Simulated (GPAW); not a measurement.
# Work function of 1T-PbCl2 monolayer at several levels, part 3 of 3

How far do functional and basis move the work function of 1T-PbCl2 monolayer? Where a layer proves gapped, the work function hangs on where the smearing puts the Fermi level, and the band edges take its place.

GPAW 26.7.0; GPAW, PAW setups; layer in a repeated cell with vacuum, relaxation of atoms and in-plane cell (the session's first sound run).

So far, upper work function (eV): step 3 (plane waves, PBE) 5.43; step 6 (RPBE) 5.32; step 7 (revPBE) 5.32; step 8 (GPAW, PAW setups) 5.74; step 9 (mode fd, grid spacing 0.18 Å, PBE, GPAW) 5.28.

## Step 10: Atomic orbitals: mode = "lcao"

Level of this step: GPAW, PAW setups; slab in vacuum (GPAW).

Atom-centred orbitals end a few angstrom from the surface, which tests how much the density's tail matters.

File run.py:

```python
import json
import numpy as np
from ase import Atoms
from gpaw import GPAW

slab = Atoms(
    ['Cl', 'Pb', 'Cl'],
    positions=[
        [2.19292, 1.26609, 9.00000],
        [-0.00000, 0.00000, 10.49182],
        [0.00000, 2.53216, 11.98363]],
    cell=[[4.38583, -0.0, 0.0], [-2.19292, 3.79825, 0.0], [0.0, 0.0, 20.9836]],
    pbc=[True, True, False])

slab.calc = GPAW(mode='lcao', basis='dzp', h=0.18, xc='PBE', kpts={'size': (9, 9, 1), 'gamma': True},
                 occupations={'name': 'fermi-dirac', 'width': 0.05}, nbands='120%',
                 convergence={'density': 1e-05}, maxiter=200,
                 poissonsolver={'dipolelayer': 'xy'},
                 symmetry={'tolerance': 1e-3}, txt='slab.txt')
result = {}
energy = slab.get_potential_energy()
fermi = slab.calc.get_fermi_level()
v = slab.calc.get_electrostatic_potential().mean((0, 1)) - fermi
n = slab.calc.get_pseudo_density().mean((0, 1))
L = slab.cell[2, 2]
z = np.arange(len(v)) * L / len(v)
low, high = slab.positions[:, 2].min(), slab.positions[:, 2].max()
below, above = np.interp([low - 6.8, high + 6.8], z, v)
slopes = [np.interp(x, z, np.gradient(v, z)) for x in (low - 6.8, high + 6.8)]
eps = np.array([[slab.calc.get_eigenvalues(k, s) for k in range(len(slab.calc.get_ibz_k_points()))]
                for s in range(slab.calc.get_number_of_spins())]) - fermi
top, bottom = eps[eps < 0].max(), eps[eps > 0].min()
dipole = slab.get_dipole_moment()[2]
print(f'energy {energy:.4f} eV, Fermi level {fermi:.4f} eV, dipole {dipole:.5f} e A')
print(f'potential 6.8 A off the faces, from the Fermi level: lower {below:.4f} eV, upper {above:.4f} eV')
print(f'slope of the potential there: lower {slopes[0]:.5f}, upper {slopes[1]:.5f} eV/A')
print(f'nearest levels on the mesh: {top:.4f} and {bottom:.4f} eV')
print('magnetic moment', round(slab.get_magnetic_moment(), 3))
result.update(energy=energy, fermi=fermi, dipole=dipole, below=below, above=above, slopes=slopes, edges=[top, bottom],
              z=z.tolist(), v=v.tolist(), n=n.tolist(), positions=slab.positions.tolist(),
              forces=slab.get_forces(apply_constraint=False).tolist(), moments=slab.get_magnetic_moments().tolist())
json.dump(result, open('result.json', 'w'))
```

Launch:

```bash
$ OMP_NUM_THREADS=1 OPENBLAS_NUM_THREADS=1 python run.py
```

What it wrote:

```text
energy -9.6771 eV, Fermi level -4.9714 eV, dipole 0.00029 e A
potential 6.8 A off the faces, from the Fermi level: lower 4.9735 eV, upper 4.9692 eV
slope of the potential there: lower -0.00000, upper -0.00000 eV/A
nearest levels on the mesh: -2.0390 and 0.9819 eV
magnetic moment 0.0
```

Run time: 15 s. Hardware: 1 thread of Arm Neoverse V1, shared host; peak memory 0.26 GiB.

This step gave:

```yaml
dipole_along_the_normal: 2.87e-4 e·Å
levels_nearest_the_fermi_level_on_the_mesh: -2.039, 0.9819 eV from the Fermi level
upper_work_function: 4.969 eV
lower_work_function: 4.974 eV
upper_ionisation_energy: 7.008 eV
```

The electrostatic potential energy of an electron (without an applied field's), less the Fermi level, planar mean by z:

z (Å), electrostatic potential energy of an electron (without an applied field's), less the Fermi level, planar mean (eV) and a bar from the least value:
```
        0        5.0 ##############################
        1        5.0 ##############################
        2        5.0 ##############################
        3        5.0 ##############################
        4        5.0 ##############################
        5        5.0 ##############################
        6        5.0 ##############################
        7        5.0 ##############################
        8        4.1 ############################
        9       -8.5 
       10       -6.5 #####
       11       -6.2 #####
       12       -8.5 
       13        4.2 ############################
       14        5.0 ##############################
       15        5.0 ##############################
       16        5.0 ##############################
       17        5.0 ##############################
       18        5.0 ##############################
       19        5.0 ##############################
       20        5.0 ##############################
```

The highest filled level lies 2.04 eV under the Fermi level, so the ionisation energy from the upper face is 4.969 + 2.04 = 7.008 eV, against 7.334 eV in the base run.

## Step 11: Cost and result by level

Times are for 1 thread of Arm Neoverse V1, shared host. The series side by side:

```
no.         run  upper ionisation energy (eV)     time  memory (GiB)
  1          pw                         7.334     40 s          0.24
  2  optPBE vdW                         7.539     54 s          0.46
  3         LDA                         7.549     38 s          0.23
  4        RPBE                         7.263     42 s          0.24
  5      revPBE                         7.254     41 s          0.24
  6     vdW DF2                         7.725     55 s          0.46
  7          fd                         7.332  2.1 min          0.59
  8        lcao                         7.008     15 s          0.26
```

## Step 12: Side by side

Results and costs are gathered.

This step: comparison of work functions, dipole and cost (GPAW 26.7.0).

Ladder, by row:

```
      step  code  work function, upper (eV)  work function, lower (eV)  dipole (e Å)  wall time (s)  peak memory (GiB)  threads
        pw  GPAW                      5.428                      5.433       3.26e-4          39.69               0.24        1
optPBE-vdW  GPAW                      5.519                      5.523       3.24e-4          54.23               0.46        1
       LDA  GPAW                      5.713                      5.717       3.27e-4          38.34               0.23        1
      RPBE  GPAW                      5.315                       5.32       3.25e-4          41.93               0.24        1
    revPBE  GPAW                       5.32                      5.324       3.25e-4          41.35               0.24        1
   vdW-DF2  GPAW                      5.739                      5.743       3.24e-4          54.68               0.46        1
        fd  GPAW                      5.283                      5.287       2.86e-4          124.1               0.59        1
      lcao  GPAW                      4.969                      4.974       2.87e-4          14.78               0.26        1
```

## Step 13: A changed run

One more run, with changed settings.

This step: GPAW, PAW setups; slab in vacuum (GPAW 26.7.0).

Edit run.py of step 10 so:

```diff
@@ -3,3 +3,4 @@
 from ase import Atoms
-from gpaw import GPAW
+from gpaw import GPAW, PW
+from gpaw.external import ConstantElectricField
 
@@ -14,6 +15,7 @@
 
-slab.calc = GPAW(mode='lcao', basis='dzp', h=0.18, xc='PBE', kpts={'size': (9, 9, 1), 'gamma': True},
-                 occupations={'name': 'fermi-dirac', 'width': 0.05}, nbands='120%',
-                 convergence={'density': 1e-05}, maxiter=200,
+slab.calc = GPAW(mode=PW(400), xc='PBE', kpts={'size': (9, 9, 1), 'gamma': True},
+                 occupations={'name': 'fermi-dirac', 'width': 0.05}, nbands='200%',
+                 convergence={'density': 1e-05}, maxiter=100,
                  poissonsolver={'dipolelayer': 'xy'},
+                 external=ConstantElectricField(1.5, [0, 0, 1]),
                  symmetry={'tolerance': 1e-3}, txt='slab.txt')
```

What it wrote:

```text
energy -11.1580 eV, Fermi level -5.7756 eV, dipole 0.86521 e A
potential 6.8 A off the faces, from the Fermi level: lower 13.3951 eV, upper 4.3293 eV
slope of the potential there: lower -0.37184, upper 0.00712 eV/A
nearest levels on the mesh: -0.0586 and 0.0701 eV
magnetic moment 0.0
```

Elapsed: 5.6 min, on 1 thread; peak memory 0.37 GiB.

The run finished. A setting was moved off its sound value on purpose, so it serves as a test and not as the result.

The fault put into the input: a field far too strong (field = 1.5).

The two runs compared:

```
                     quantity  this run  sound run  difference
dipole along the normal (e·Å)   0.86521   3.258e-4       0.865
```

The two runs differ clearly in the dipole along the normal: 0.865 e·Å against 3.3e-4 e·Å.

## Step 14: What came out

| Property | Result |
| --- | --- |
| work function, both faces (Fermi level placed in the gap by the smearing) | 5.43 eV |
| ionisation energy from the upper face (highest filled level on the mesh) | 7.33 eV |
| electron affinity from the upper face (lowest empty Kohn-Sham level on the mesh) | 4.30 eV |
| dipole along the normal | 3.3e-4 e Å |

**Reading.** With plane waves and PBE the ionisation energy from the upper face is 7.33 eV and the Kohn-Sham electron affinity 4.30 eV. The levels nearest the Fermi level on the mesh lie 3.04 eV apart, so the slab is gapped there: the smearing puts the Fermi level inside the gap, and from either face the ionisation energy is the work function plus 1.9 eV. Both are Kohn-Sham levels on the mesh, and semilocal gaps are too small, so the affinity tends to come out too large and the ionisation energy too small. Work functions of a gapped slab move with the place of the Fermi level in the gap; over the runs without a planted fault the highest filled level on the mesh lies 7.01 (lcao) to 7.72 eV (vdW-DF2) under the upper vacuum level. The starting lattice was a guess from atomic radii; the relaxation moved it by 30 %. With elements this heavy, spin-orbit coupling can move band edges by tenths of an eV. The small printed dipole stands for a step of -3.5 meV from the lower to the upper face, and the probes find -4.3 meV; values this small are near the numerical noise of both. The layer's cell and atoms come from the relaxation; spin-orbit coupling and temperature are left out.

[Logs are printed without paths, hosts, clocks, repeated set-up lines and the standing remarks that a program may print on its own settings, such as how far it seeks lower states.]

[Hosts, paths, dates, database ids (printed as entryN), source tags and the programs' standing remarks are cut or masked in the printed files.]
